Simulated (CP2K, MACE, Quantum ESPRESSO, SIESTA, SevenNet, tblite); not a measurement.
# Binding in twisted h-AlN/h-SiC alternating trilayer, 38.21° (42 atoms), from plane waves to learned potentials

How much energy holds the two parts of twisted h-AlN/h-SiC alternating trilayer, 38.21° (42 atoms) together at one geometry, and how far do cheaper bases, tight binding and learned potentials lie from plane waves?

The results are calculated values.

## (1) The structure

The cell holds 42 atoms (14 Al, 14 N, 7 Si and 7 C), with edges of 8.24, 8.24 and 20.35 Å. Recipe: h-AlN (a = 3.13 Å) under h-SiC (a = 3.1 Å), alternating trilayer, commensurate cell of 7 unit cells a layer, twist 38.21 deg, both strained to the mean lattice constant; facing planes 3.16, 3.19 Å apart; 14 Å of vacuum; layers as built, displaced by a Gaussian of 0.01 Å. Regions: layer 1, 14 atoms; layer 2, 14 atoms; layer 3, 14 atoms.

## (2) The reference input

Quantum ESPRESSO 7.5: Kohn-Sham DFT, PBE+D3(BJ), SSSP efficiency 1.3.0 pseudopotentials, plane waves. Its input, pw.in, for the unchanged cell:

```
&control
  calculation = 'scf'
  pseudo_dir = './pseudo'
  outdir = './tmp'
  disk_io = 'none'
  tprnfor = .true.
/
&system
  ibrav = 0
  nat = 42
  ntyp = 4
  ecutwfc = 60
  ecutrho = 480
  nosym = .true.
  occupations = 'smearing'
  smearing = 'fd'
  degauss = 0.003675
  vdw_corr = 'dft-d3'
  dftd3_version = 4
  dftd3_threebody = .false.
/
&electrons
  conv_thr = 2.1e-07
  electron_maxstep = 100
  mixing_beta = 0.4
  mixing_mode = 'local-TF'
  diagonalization = 'david'
/
ATOMIC_SPECIES
Al 26.982 Al.upf
N 14.007 N.upf
Si 28.085 Si.upf
C 12.011 C.upf
CELL_PARAMETERS angstrom
8.24150 0.00000 0.00000
-4.12075 7.13735 0.00000
0.00000 0.00000 20.35000
ATOMIC_POSITIONS crystal
Al 0.19017 0.24004 0.34372
N 0.23990 0.05143 0.34386
Al 0.33277 0.66604 0.34397
N 0.38095 0.47830 0.34340
[... 36 atom lines left out ...]
Al 0.04616 0.80675 0.65657
N 0.09670 0.61986 0.65513
K_POINTS gamma
```

```console
$ OMP_NUM_THREADS=1 mpirun -np 2 pw.x -in pw.in > output.txt
```

Run time: 4.9 min. Hardware: 2 MPI ranks of Arm Neoverse V1, shared host; peak memory 3.3 GiB.

It converged with an r.m.s. force component of 0.37 eV/Å.

## (3) Levels of theory

Every level solves the same cells as single points, and levels with atom-centred bases add cells with ghost atoms. CPU time is summed over a level's finished runs, on a host shared with the other runs, so it is rough; the force column is the median over cells of the r.m.s. difference of force components from the reference.

| level | basis or training data | k-points | runs finished | CPU time | peak memory (GiB) | force difference (meV/Å) |
| --- | --- | --- | --- | --- | --- | --- |
| QE, PBE+D3(BJ) | plane waves, SSSP efficiency, 60/480 Ry | Γ | 7 of 7 | 64 min | 3.3 | reference |
| CP2K double zeta, PBE+D3(BJ) | DZVP-MOLOPT-SR, GTH-PBE potentials, 600 Ry | Γ | 9 of 9 | - | - | 16 |
| tblite GFN1-xTB | tight binding with its own dispersion term | Γ | 7 of 7 | - | - | 106 |
| MACE MP-0b3 medium | trained on PBE(+U) plane-wave data | - | 7 of 7 | - | - | 115 |
| SevenNet 0 | trained on PBE(+U) plane-wave data | - | 7 of 7 | - | - | 152 |

The reference's own r.m.s. force component runs from 365 to 399 meV/Å over these cells.

## (4) Interaction energy

Whole cell less its two parts, each frozen at its place in the whole and solved in the same cell at the same level, so that each level's energy zero cancels. The face is 58.82 Å²; the nearest atoms of the two parts stand 3.18 Å apart. Counterpoise: each part solved again with the other's basis functions left in place, without its atoms.

```tsv
level	interaction (eV)	per area (meV/Å²)	with counterpoise (meV/Å²)	pairwise dispersion term (meV/Å²)	the rest (meV/Å²)	net force on the upper part, outwards (eV/Å)
QE, PBE+D3(BJ)	-1.160	-19.7	-	-29.3	9.6	1.39
CP2K double zeta, PBE+D3(BJ)	-1.206	-20.5	-18.2	-29.2	8.7	1.51
tblite GFN1-xTB	1.993	33.9	-	-	-	1.04
MACE MP-0b3 medium	-1.707	-29.0	-	-	-	-0.52
SevenNet 0	-0.986	-16.8	-	-	-	-1.24
```

The rest is the uncorrected interaction less the dispersion term. Worked for the reference: -14242.9307 eV for the whole, less -8542.9682 and -5698.8021 eV for the parts, leaves -1.1604 eV; over 58.82 Å² that is -19.7 meV/Å², or -0.32 J/m².

## (5) Moving the upper part

The upper part is moved rigidly along the normal; energies are in meV/Å², less that of the unmoved cell at the same level, with no counterpoise.

```tsv
level	-0.3 Å	+0.4 Å	+1.2 Å	+3 Å
QE, PBE+D3(BJ)	13.74	-2.80	5.33	15.63
CP2K double zeta, PBE+D3(BJ)	14.46	-3.01	5.73	16.44
tblite GFN1-xTB	8.88	-3.46	-0.58	9.55
MACE MP-0b3 medium	-0.87	4.37	19.82	29.02
SevenNet 0	-5.81	8.32	17.86	16.76
```

## (6) Gaps

Highest filled to lowest empty Kohn-Sham level on the runs' k-points, in eV; a dash marks partly filled levels or a spacing under 0.15 eV.

```tsv
level	whole	lower part	upper part
QE, PBE+D3(BJ)	2.54	3.03	3.55
CP2K double zeta, PBE+D3(BJ)	2.75	3.37	3.95
```

## (7) Outcome

With plane waves (PBE+D3(BJ)) the parts bind by 19.7 meV/Å² at this geometry: the dispersion term gives -29.3 and the rest 9.6 meV/Å². The reference's net force on the upper part is 1.4 eV/Å away from the lower one, so its minimum lies at another spacing. CP2K double zeta, PBE+D3(BJ) gives -20.5 meV/Å²; counterpoise takes 2.3 off the binding and leaves -18.2, farther from the reference, which lies between the two.

CP2K double zeta, PBE+D3(BJ) shares the reference's dispersion term within 1 meV/Å², so agreement with it tests only the rest. The net force on the upper part has the other sign in MACE MP-0b3 medium and SevenNet 0. The learned potentials give -29.0 (MACE MP-0b3 medium) and -16.8 (SevenNet 0) meV/Å². They carry no dispersion term, so the fair yardstick is the reference without it, 9.6 meV/Å². MACE MP-0b3 medium and SevenNet 0 lie over 10 meV/Å² from it. tblite GFN1-xTB gives 33.9 meV/Å², the wrong sign. Among the positions run, the reference is lowest at +0.4 Å; MACE MP-0b3 medium at -0.3 Å and SevenNet 0 at -0.3 Å. The gap of the whole cell runs from 2.54 to 2.75 eV over the DFT levels.

Caveats: The parts are frozen, so their deformation isn't counted. Without counterpoise, atom-centred bases tend to overbind, since each part borrows the other's functions; counterpoise can overcorrect a small basis. The parts also feel their periodic images across the vacuum, and no dipole correction is made. No level relaxed the geometry, so these aren't equilibrium binding energies. The reference samples only Γ, in a cell whose shortest periodic width is 7 Å. The reference isn't exact: its cutoffs and mesh weren't converged further here. The learned potentials mimic data converged in k, so the sampling error of the reference's coarse mesh counts against them here, while programs on the same mesh share it. Where levels are smeared, the DFT runs use Fermi–Dirac occupations at 580 K (0.05 eV), and energies are free energies.

[Logs are printed without paths, hosts, clocks, repeated set-up lines and the standing remarks that a program may print on its own settings, such as how far it seeks lower states.]

[Hosts, paths, dates, database ids (printed as entryN), source tags and the programs' standing remarks are cut or masked in the printed files.]
